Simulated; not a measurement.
# Fluorite-type ZrO2, displaced supercell (96 atoms): cost and accuracy of settings, part 2 of 3

One fixed geometry of fluorite-type ZrO2, displaced supercell (96 atoms) is solved on a ladder of settings. A setting counts as converged where the r.m.s. difference of forces stays under 1 % of the r.m.s. force.

Kohn-Sham DFT, PBE, PAW (set soft_2), plane waves.

The cell: 32 Zr and 64 O. Only the Γ point is sampled in the main run, in a cell whose shortest periodic width is 10 Å.

So far. Step 3 (K-mesh 2×2×2): Forces differ from the reference by 52 meV/Å r.m.s., 2.7 % of their size, over a tolerance of 1 %; the energy by -20 meV/atom, the pressure by -0.44 GPa and the gap by +0.064 eV. This is the tighter run, so the reference isn't converged in this setting (nor is this run shown to be). Step 4 (Support functions medium): Forces differ from the reference by 2.2 meV/Å r.m.s., 0.11 % of their size, well within a tolerance of 1 %; the energy by -5.1 meV/atom.

### Step 5. Functional PBE0

PBE0 mixes in a quarter of exact exchange at all ranges.

This step: Kohn-Sham DFT, PBE0, PAW (set soft_2), plane waves.

Input file input.yaml:

```yaml
crystal:
  lattice:
    - [10.14, 0.0, 0.0]
    - [0.0, 10.14, 0.0]
    - [0.0, 0.0, 10.14]
  atoms:
    [... the 96 atom lines of step 2 ...]
kpoints:
  mp_grid: { grid: [1, 1, 1] }
hamiltonian:
  xc: pbe0
scf:
  occupations: { method: fixed }
output:
  forces: true
  stress: true
  populations: true
  dos:
    method: { smearing: { sigma: 0.08 } }
    de: 0.1
    projected: { site_lists: { O: [O], Zr: [Zr] } }
  eigenvalues: true
```

Launch:

```bash
$ dft run input.yaml --threads 4 --pin off --max-ram 8192MiB --backend cpu --events-out ev --progress --plain --runs-dir out
```

What it wrote:

```text
Warning: output.stress: scf.convergence.dr2_threshold = 1e-7 eV (the SCF's general default) is looser than the 1.6e-9 eV advised for a printed stress (1e-10 eV for each atom of the cell: 96, of which 16 are counted). What an SCF threshold leaves in a stress goes as its square root, and in the free energy as the threshold itself, and one threshold admits the most on a small cell: [...]
Warning: output.stress: scf.exx.energy_threshold = 1e-6 eV is looser than the 1.6e-7 eV advised for a stress under a hybrid functional (1e-8 eV for each atom of the cell: 96, of which 16 are counted). Every SCF of the exchange loop can meet its threshold on dr2 while the loop round them stops early: [...]
[...]
davidson cushion auto → on  (no smearing: the cushion is to keep the highest requested band from converging to the state above it; pin scf.eigensolver.cushion to override)
Crystal: 96 atoms, lattice volume = 1042.591 Å³
Basis set: ecut = 420 eV, 20341 PW (Γ), exchange–correlation on 144×144×144 points (8 copies of the dense FFT grid, shifted against one another)
Bands: 480, of which v1, the nominal top of the filled ones, is band 384 counted from 1 (383 counted from 0)
Symmetry: 1 space group operations
[...]
k-points: 1
[...]
SCF iter   1: F=—  HF=-170340.575283 eV  |F-HF|=—  |Δ(HF+E_count)|=         —  Δρ=7.09e-3  dr2=6.45e-1  ethr=1.77e-3  ⟨swp⟩=9.0  Hψ=2222  notcnv=0
[...]
SCF iter   5: F=—  HF=-170340.520913 eV  |F-HF|=—  |Δ(HF+E_count)|=   1.45e-3  Δρ=4.72e-4  dr2=1.76e-3  ethr=8.37e-7  ⟨swp⟩=3.0  Hψ=1174  notcnv=0
SCF iter   6: F=-170340.521016 eV  HF=-170340.521027 eV  |F-HF|=1.15e-5  |Δ(HF+E_count)|=   1.14e-4  Δρ=1.82e-4  dr2=2.06e-4  ethr=2.29e-7  ⟨swp⟩=3.0  Hψ=1157  notcnv=0
SCF 1 stopped early in 6 iterations: F = -170340.521016 eV  dr2 = 2.06e-4
[...]
Frozen-core exchange: fock
SCF iter   1: F=—  HF=-170408.286448 eV  |F-HF|=—  |Δ(HF+E_count)|=         —  Δρ=1.41e-2  dr2=3.48e0  ethr=2.69e-7  ⟨swp⟩=7.0  Hψ=2864  notcnv=0
[...]
SCF iter   6: F=—  HF=-170407.722640 eV  |F-HF|=—  |Δ(HF+E_count)|=   1.49e-2  Δρ=5.77e-4  dr2=3.92e-3  ethr=2.69e-7  ⟨swp⟩=4.0  Hψ=1581  notcnv=0
SCF iter   7: F=-170407.721416 eV  HF=-170407.721524 eV  |F-HF|=1.08e-4  |Δ(HF+E_count)|=   1.12e-3  Δρ=1.28e-4  dr2=2.57e-4  ethr=2.69e-7  ⟨swp⟩=3.0  Hψ=1282  notcnv=0
SCF 2 stopped early in 7 iterations: F = -170407.721416 eV  dr2 = 2.57e-4
  Residual-converged pass: ⟨swp⟩=4.0  Hψ=1598  notcnv=0  max |occ|·‖R‖ = 6.0e-6 eV (tolerance 6.7e-6 eV)  dr2=2.55e-4  dr2_onsite=8.73e-6  max |Δocc| = 0.0e0
[...]
hybrid outer 1: dexx = +7.294e-1 eV, tail = 7.81e-4 eV
Frozen-core exchange: fock
SCF iter   1: F=—  HF=-170407.719845 eV  |F-HF|=—  |Δ(HF+E_count)|=         —  Δρ=1.29e-4  dr2=2.60e-4  ethr=5.09e-7  ⟨swp⟩=3.0  Hψ=1082  notcnv=0
[...]
SCF iter   6: F=—  HF=-170407.719809 eV  |F-HF|=—  |Δ(HF+E_count)|=   2.25e-7  Δρ=2.03e-6  dr2=6.52e-8  ethr=5.00e-11  ⟨swp⟩=4.0  Hψ=1380  notcnv=0
SCF iter   7: F=-170407.719809 eV  HF=-170407.719809 eV  |F-HF|=9.60e-10  |Δ(HF+E_count)|=   1.55e-8  Δρ=5.73e-7  dr2=8.86e-9  ethr=7.37e-12  ⟨swp⟩=3.0  Hψ=1190  notcnv=0
SCF 3 converged in 7 iterations: F = -170407.719809 eV  dr2 = 8.86e-9
[...]
hybrid outer 2: dexx = +3.033e-5 eV, tail = 7.98e-8 eV, Δε = 1.13e-2 eV (about 1.47e-4 eV left of the loop's levels), ΔF = 2.82e-2 eV/Å (tail 1.64e-3)
hybrid SCF converged: 2 outer / 14 inner (+6 warm-up), last move |dexx| = 3.03e-5 eV, tail = 7.98e-8 eV
[...]
Free energy (F): -170407.719810 eV
Frozen-core exchange: fock
[...]
Internal energy: -170407.719810 eV  (E = F + TS)
E sigma→0 (E₀):  -170407.719810 eV
Fermi energy:    11.869069 eV
[...]
Σ components = -170407.719810   (vs F -170407.719810, Δ=0.00e0)
--- Forces (eV/Å), atoms counted from 1 ---
  atom   1  Zr    -0.59780008    -2.43026594    -0.04668581
  atom   2  O     -1.07594168     0.81438386     1.87022484
  atom   3  O     -1.43821953     0.48870618    -0.59413888
  atom   4  Zr     0.89696953     0.04720084     0.54536409
[...]
atom  96  O      2.86923197     0.70342428     0.18418226
  max |Σ_I F_I| component: 2.37e-4 eV/Å
--- Stress (GPa, compression-positive) ---
        7.785132       0.741330      -1.195475
        0.741330       8.104421       0.582622
       -1.195474       0.582622       8.106897
  P = ⅓ Tr σ = 7.9988 GPa (79.988 kbar)
--- Band table (eV) ---
[...]
--- Löwdin populations: 96 sites ---
  site symbol       q [e]
     0     Zr     10.4343
     1      O      6.7344
     2      O      6.7959
[...]
95      O      6.7725
  spilling = 0.005059 (of n_electrons = 768.000000)
```

Elapsed: 5.4 min, on 4 threads of Arm Neoverse V2, shared host; peak memory 4.2 GiB; 21 min of CPU time.

The program notes that the exchange threshold is loose for the stress and the SCF threshold is loose for the stress.

Forces differ from the reference by 135 meV/Å r.m.s., 6.9 % of their size; the pressure by -6.6 GPa and the gap by +2.1 eV. It took 5.4 min and 20 cycles; the reference's time can't be set against it, since the two runs asked for unlike analyses.

### Step 6. Accuracy high

The program's preset is set to high. The cutoff stays at 420 eV, so this doesn't test the plane-wave basis.

This step: Kohn-Sham DFT, PBE, PAW (set soft_2), plane waves.

input.yaml, the sections that differ from step 5:

```yaml
hamiltonian:
  xc: pbe
output:
  forces: true
  stress: true
  populations: intrinsic
  dos:
    method: { smearing: { sigma: 0.1 } }
    de: 0.1
    projected: { site_lists: { O: [O], Zr: [Zr] } }
  eigenvalues: true
accuracy: high
# crystal, kpoints, scf: as in step 5
```

What it wrote:

```text
[...]
Crystal: 96 atoms, lattice volume = 1042.591 Å³
Basis set: ecut = 420 eV, 20341 PW (Γ), exchange–correlation on 160×160×160 points (8 copies of the dense FFT grid, shifted against one another)
Bands: 480, of which v1, the nominal top of the filled ones, is band 384 counted from 1 (383 counted from 0)
Symmetry: 1 space group operations
[...]
k-points: 1
[...]
SCF iter   1: F=—  HF=-170340.615738 eV  |F-HF|=—  |Δ(HF+E_count)|=         —  Δρ=6.06e-3  dr2=5.07e-1  ethr=1.77e-3  ⟨swp⟩=5.0  Hψ=1568  notcnv=0  defer=92
[...]
SCF iter  12: F=—  HF=-170340.521097 eV  |F-HF|=—  |Δ(HF+E_count)|=   2.33e-9  Δρ=3.65e-7  dr2=1.27e-9  ethr=1.00e-12  ⟨swp⟩=4.0  Hψ=1440  notcnv=0
SCF iter  13: F=-170340.521097 eV  HF=-170340.521097 eV  |F-HF|=2.91e-11  |Δ(HF+E_count)|=  2.91e-11  Δρ=6.66e-8  dr2=4.08e-11  ethr=1.00e-12  ⟨swp⟩=3.0  Hψ=1124  notcnv=0
SCF 1 converged in 13 iterations: F = -170340.521097 eV  dr2 = 4.08e-11
[...]
SCF converged after 13 iterations
Free energy (F): -170340.521097 eV
[...]
Internal energy: -170340.521097 eV  (E = F + TS)
E sigma→0 (E₀):  -170340.521097 eV
Fermi energy:    13.162675 eV
[...]
Σ components = -170340.521097   (vs F -170340.521097, Δ=0.00e0)
--- Forces (eV/Å), atoms counted from 1 ---
  atom   1  Zr    -0.59451551    -2.19988461    -0.03919166
  atom   2  O     -0.95867207     0.78249407     1.80534030
  atom   3  O     -1.39565896     0.40859584    -0.56747704
  atom   4  Zr     0.72108358    -0.13385991     0.44463478
[...]
atom  96  O      2.62323802     0.61386810     0.25325419
  max |Σ_I F_I| component: 8.51e-7 eV/Å
--- Stress (GPa, compression-positive) ---
       14.388886       0.734174      -1.294280
        0.734174      14.683638       0.705529
       -1.294280       0.705529      14.711928
  P = ⅓ Tr σ = 14.5948 GPa (145.948 kbar)
--- Band table (eV) ---
[...]
--- intrinsic populations: 96 sites ---
  site symbol       q [e]
     0     Zr     10.5897
     1      O      6.7142
     2      O      6.7744
[...]
95      O      6.7519
  spilling = 0.000000 (of n_electrons = 768.000000)
```

It took 26 s on 4 threads; peak memory 1.7 GiB; 99 s of CPU time.

Forces differ from the reference by 0.006 meV/Å r.m.s., 3.0e-4 % of their size, well within a tolerance of 1 %.

### Step 7. Support functions low

With localised support functions most steps grow linearly with size, though the diagonalisation grows faster unless the density matrix is cut; this run measures error and cost at this size.

This step: Kohn-Sham DFT, PBE, PAW (set soft_2), localised support functions (low).

input.yaml, the sections that differ from step 6:

```yaml
scf:
  occupations: { method: fixed }
  eigensolver: { kind: { support_functions: { accuracy: low } } }
  max_iter: 150
output:
  forces: true
  stress: true
  populations: true
  dos:
    method: { smearing: { sigma: 0.08 } }
    de: 0.1
    projected: { site_lists: { O: [O], Zr: [Zr] } }
  eigenvalues: true
# crystal, kpoints, hamiltonian: as in step 6
# accuracy: removed
```

What it wrote:

```text
[...]
Crystal: 96 atoms, lattice volume = 1042.591 Å³
Basis set: ecut = 420 eV, 20341 PW (Γ), exchange–correlation on 150×150×150 points (8 copies of the dense FFT grid, shifted against one another)
Bands: 461, of which v1, the nominal top of the filled ones, is band 384 counted from 1 (383 counted from 0)
Symmetry: 1 space group operations
k-points: 1
[...]
SCF iter   1: F=—  HF=-170286.977691 eV  |F-HF|=—  |Δ(HF+E_count)|=         —  Δρ=9.50e-2  dr2=8.49e1  ethr=1.00e-1
[...]
SCF iter  10: F=—  HF=-170340.962937 eV  |F-HF|=—  |Δ(HF+E_count)|=   6.92e-3  Δρ=8.65e-5  dr2=8.98e-5  ethr=5.88e-8  κ⁻¹=4.1e-7(r=7)
SCF iter  11: F=-170340.967881 eV  HF=-170340.967881 eV  |F-HF|=3.35e-7  |Δ(HF+E_count)|=   4.94e-3  Δρ=1.83e-5  dr2=3.08e-6  ethr=1.17e-8
SCF 1 converged in 11 iterations: F = -170341.012054 eV  dr2 = 3.08e-6
[...]
SCF converged after 11 iterations
[...]
Free energy (F): -170341.012054 eV
[...]
Internal energy: -170341.012054 eV  (E = F + TS)
E sigma→0 (E₀):  -170341.012054 eV
Fermi energy:    13.162858 eV
[...]
Σ components = -170341.012054   (vs F -170341.012054, Δ=0.00e0)
--- Forces (eV/Å), atoms counted from 1 ---
  atom   1  Zr    -0.59234649    -2.19694857    -0.03633756
  atom   2  O     -0.95753406     0.78244394     1.80368951
  atom   3  O     -1.39589376     0.40885343    -0.56703185
  atom   4  Zr     0.71634686    -0.12940201     0.44668232
[...]
atom  96  O      2.62355280     0.61661991     0.25112297
  max |Σ_I F_I| component: 4.20e-3 eV/Å
--- Stress (GPa, compression-positive) ---
       14.391876       0.733103      -1.291827
        0.733103      14.682592       0.704196
       -1.291827       0.704196      14.712547
  P = ⅓ Tr σ = 14.5957 GPa (145.957 kbar)
--- Band table (eV) ---
[...]
--- Löwdin populations: 96 sites ---
  site symbol       q [e]
     0     Zr     10.5813
     1      O      6.6649
     2      O      6.7233
[...]
95      O      6.7005
  spilling = 0.004471 (of n_electrons = 768.000000)
[...]
```

It took 2.2 min on 4 threads; peak memory 3.7 GiB.

Keys that differ from the reference: support_functions.accuracy = "low" and scf.max_iter = 150.

Forces differ from the reference by 2.1 meV/Å r.m.s., 0.11 % of their size, well within a tolerance of 1 %; the energy by -5.1 meV/atom. The two runs also began from different starting densities, which bears on cycles and time.

### Step 8. Own harder PAW set (930 eV)

The potentials are swapped, which tests an error that a higher cutoff doesn't remove. Both sets freeze the same number of core electrons. Besides, the cutoff goes from 420 to 930 eV.

This step: Kohn-Sham DFT, PBE, PAW (dft set), plane waves.

input.yaml, as its differences from that of step 7:

```diff
@@ -11,6 +11,5 @@
   xc: pbe
+  pseudopotentials: { kind: paw, source: dft }
 scf:
   occupations: { method: fixed }
-  eigensolver: { kind: { support_functions: { accuracy: low } } }
-  max_iter: 150
 output:
```

What it wrote:

```text
[...]
Crystal: 96 atoms, lattice volume = 1042.591 Å³
Basis set: ecut = 930 eV, 67283 PW (Γ), exchange–correlation on 240×240×240 points (8 copies of the dense FFT grid, shifted against one another)
Bands: 480, of which v1, the nominal top of the filled ones, is band 384 counted from 1 (383 counted from 0)
Symmetry: 1 space group operations
[...]
k-points: 1
[...]
SCF iter   1: F=—  HF=-170370.102159 eV  |F-HF|=—  |Δ(HF+E_count)|=         —  Δρ=6.69e-2  dr2=4.64e1  ethr=3.10e-3  ⟨swp⟩=5.0  Hψ=1341  notcnv=0  defer=92
[...]
SCF iter  11: F=—  HF=-170361.278041 eV  |F-HF|=—  |Δ(HF+E_count)|=   1.29e-6  Δρ=6.09e-6  dr2=2.82e-7  ethr=6.14e-10  ⟨swp⟩=2.0  Hψ=644  notcnv=0  defer=92
SCF iter  12: F=-170361.278041 eV  HF=-170361.278041 eV  |F-HF|=1.75e-8  |Δ(HF+E_count)|=   4.03e-7  Δρ=2.36e-6  dr2=5.30e-8  ethr=1.30e-11  ⟨swp⟩=17.0  Hψ=2688  notcnv=0
SCF 1 converged in 12 iterations: F = -170361.278041 eV  dr2 = 5.30e-8
[...]
SCF converged after 12 iterations
Free energy (F): -170361.278041 eV
[...]
Internal energy: -170361.278041 eV  (E = F + TS)
E sigma→0 (E₀):  -170361.278041 eV
Fermi energy:    13.066831 eV
[...]
Σ components = -170361.278041   (vs F -170361.278041, Δ=0.00e0)
--- Forces (eV/Å), atoms counted from 1 ---
  atom   1  Zr    -0.59388537    -2.19645187    -0.03610902
  atom   2  O     -0.95699454     0.78256335     1.80192678
  atom   3  O     -1.39494837     0.40859685    -0.56604277
  atom   4  Zr     0.71687357    -0.12910941     0.44420140
[...]
atom  96  O      2.62337760     0.61702273     0.24906896
  max |Σ_I F_I| component: 4.08e-5 eV/Å
--- Stress (GPa, compression-positive) ---
       14.386972       0.732892      -1.292954
        0.732892      14.678503       0.702665
       -1.292954       0.702665      14.708493
  P = ⅓ Tr σ = 14.5913 GPa (145.913 kbar)
--- Band table (eV) ---
[...]
--- Löwdin populations: 96 sites ---
  site symbol       q [e]
     0     Zr     10.5670
     1      O      6.6762
     2      O      6.7319
[...]
95      O      6.7095
  spilling = 0.004101 (of n_electrons = 768.000000)
```

Wall time 62 s (4 threads); peak memory 4.8 GiB.

Keys that differ from the reference: hamiltonian.pseudopotentials.kind = "paw" and hamiltonian.pseudopotentials.source = "dft".

Forces differ from the reference by 2.5 meV/Å r.m.s., 0.13 % of their size.

### Step 9. Cutoff 500 eV

The basis is enlarged, to see how much basis error the reference still holds. It goes from 420 to 500 eV.

This step: Kohn-Sham DFT, PBE, PAW (set soft_2), plane waves.

input.yaml, as its differences from that of step 8:

```diff
@@ -11,3 +11,2 @@
   xc: pbe
-  pseudopotentials: { kind: paw, source: dft }
 scf:
@@ -23 +22,3 @@
   eigenvalues: true
+basis:
+  ecutwfc: "500 eV"
```

What it wrote:

```text
[...]
Crystal: 96 atoms, lattice volume = 1042.591 Å³
Basis set: ecut = 500 eV, 26529 PW (Γ), exchange–correlation on 150×150×150 points (8 copies of the dense FFT grid, shifted against one another)
Bands: 480, of which v1, the nominal top of the filled ones, is band 384 counted from 1 (383 counted from 0)
Symmetry: 1 space group operations
[...]
k-points: 1
[...]
SCF iter   1: F=—  HF=-170340.974284 eV  |F-HF|=—  |Δ(HF+E_count)|=         —  Δρ=6.30e-3  dr2=5.20e-1  ethr=1.77e-3  ⟨swp⟩=5.0  Hψ=1585  notcnv=0  defer=92
[...]
SCF iter   9: F=—  HF=-170340.872083 eV  |F-HF|=—  |Δ(HF+E_count)|=   5.87e-7  Δρ=3.98e-6  dr2=1.45e-7  ethr=1.30e-11  ⟨swp⟩=14.0  Hψ=2418  notcnv=0
SCF iter  10: F=-170340.872083 eV  HF=-170340.872083 eV  |F-HF|=2.15e-9  |Δ(HF+E_count)|=   7.04e-9  Δρ=1.57e-6  dr2=2.19e-8  ethr=1.30e-11  ⟨swp⟩=4.0  Hψ=1315  notcnv=0
SCF 1 converged in 10 iterations: F = -170340.872083 eV  dr2 = 2.19e-8
[...]
SCF converged after 10 iterations
Free energy (F): -170340.872083 eV
[...]
Internal energy: -170340.872083 eV  (E = F + TS)
E sigma→0 (E₀):  -170340.872083 eV
Fermi energy:    13.162959 eV
[...]
Σ components = -170340.872083   (vs F -170340.872083, Δ=0.00e0)
--- Forces (eV/Å), atoms counted from 1 ---
  atom   1  Zr    -0.59327006    -2.19632197    -0.03697368
  atom   2  O     -0.95757003     0.78276187     1.80429346
  atom   3  O     -1.39621257     0.40841191    -0.56680471
  atom   4  Zr     0.71784171    -0.13127869     0.44438234
[...]
atom  96  O      2.62393993     0.61633603     0.25140650
  max |Σ_I F_I| component: 6.04e-5 eV/Å
--- Stress (GPa, compression-positive) ---
       14.400775       0.732633      -1.293621
        0.732633      14.692086       0.704140
       -1.293621       0.704140      14.723051
  P = ⅓ Tr σ = 14.6053 GPa (146.053 kbar)
--- Band table (eV) ---
[...]
--- Löwdin populations: 96 sites ---
  site symbol       q [e]
     0     Zr     10.5815
     1      O      6.6646
     2      O      6.7231
[...]
95      O      6.7002
  spilling = 0.004489 (of n_electrons = 768.000000)
```

The job ended after 24 s (4 threads; peak memory 2 GiB).

Forces differ from the reference by 1.9 meV/Å r.m.s., 0.095 % of their size, well within a tolerance of 1 %; the energy by -3.7 meV/atom.

### Step 10. Functional r2SCAN (500 eV)

The meta-GGA r2SCAN uses the kinetic energy density as well as the density and its gradient. Besides, the cutoff goes from 420 to 500 eV.

This step: Kohn-Sham DFT, r2SCAN, PAW (set soft_2), plane waves.

input.yaml, as its differences from that of step 9:

```diff
@@ -10,3 +10,3 @@
 hamiltonian:
-  xc: pbe
+  xc: r2scan
 scf:
@@ -22,3 +22 @@
   eigenvalues: true
-basis:
-  ecutwfc: "500 eV"
```

What it wrote:

```text
[...]
Crystal: 96 atoms, lattice volume = 1042.591 Å³
Basis set: ecut = 500 eV, 26529 PW (Γ), exchange–correlation on 300×300×300 points (64 copies of the dense FFT grid, shifted against one another)
Bands: 480, of which v1, the nominal top of the filled ones, is band 384 counted from 1 (383 counted from 0)
Symmetry: 1 space group operations
[...]
k-points: 1
[...]
SCF iter   1: F=—  HF=-170794.005758 eV  |F-HF|=—  |Δ(HF+E_count)|=         —  Δρ=1.92e-2  dr2=5.05e0  dr2_τ=7.12e0  ethr=1.77e-3  ⟨swp⟩=5.0  Hψ=1464  notcnv=0  defer=93
[...]
SCF iter   9: F=—  HF=-170795.975952 eV  |F-HF|=—  |Δ(HF+E_count)|=   1.27e-7  Δρ=3.73e-6  dr2=1.25e-7  dr2_τ=1.79e-8  ethr=1.30e-11  ⟨swp⟩=14.0  Hψ=2419  notcnv=0
SCF iter  10: F=-170795.975952 eV  HF=-170795.975952 eV  |F-HF|=1.07e-8  |Δ(HF+E_count)|=   1.25e-8  Δρ=1.63e-6  dr2=2.31e-8  dr2_τ=4.36e-9  ethr=1.30e-11  ⟨swp⟩=4.0  Hψ=1315  notcnv=0
SCF 1 converged in 10 iterations: F = -170795.975952 eV  dr2 = 2.31e-8
[...]
SCF converged after 10 iterations
Free energy (F): -170795.975952 eV
[...]
Internal energy: -170795.975952 eV  (E = F + TS)
E sigma→0 (E₀):  -170795.975952 eV
Fermi energy:    12.917230 eV
[...]
Σ components = -170795.975952   (vs F -170795.975952, Δ=0.00e0)
--- Forces (eV/Å), atoms counted from 1 ---
  atom   1  Zr    -0.60758598    -2.35485345    -0.05917209
  atom   2  O     -1.03538326     0.81342262     1.88489002
  atom   3  O     -1.45882237     0.44965901    -0.60055111
  atom   4  Zr     0.83211167    -0.06333858     0.48466810
[...]
atom  96  O      2.78567886     0.67028411     0.23085680
  max |Σ_I F_I| component: 3.79e-4 eV/Å
--- Stress (GPa, compression-positive) ---
       10.773048       0.746287      -1.285469
        0.746287      11.067867       0.678502
       -1.285468       0.678502      11.108679
  P = ⅓ Tr σ = 10.9832 GPa (109.832 kbar)
--- Band table (eV) ---
[...]
--- Löwdin populations: 96 sites ---
  site symbol       q [e]
     0     Zr     10.4901
     1      O      6.7094
     2      O      6.7696
[...]
95      O      6.7462
  spilling = 0.004590 (of n_electrons = 768.000000)
```

Elapsed: 43 s, on 4 threads; peak memory 3.1 GiB.

Forces differ from the reference by 98 meV/Å r.m.s., 5.0 % of their size; the pressure by -3.6 GPa and the gap by +0.34 eV.

(Part 2 of 3 ends here.)

[Logs are printed without paths, hosts, clocks, repeated set-up lines and the standing remarks that a program may print on its own settings, such as how far it seeks lower states.]

[Hosts, paths, dates, database ids (printed as entryN), source tags and the programs' standing remarks are cut or masked in the printed files.]
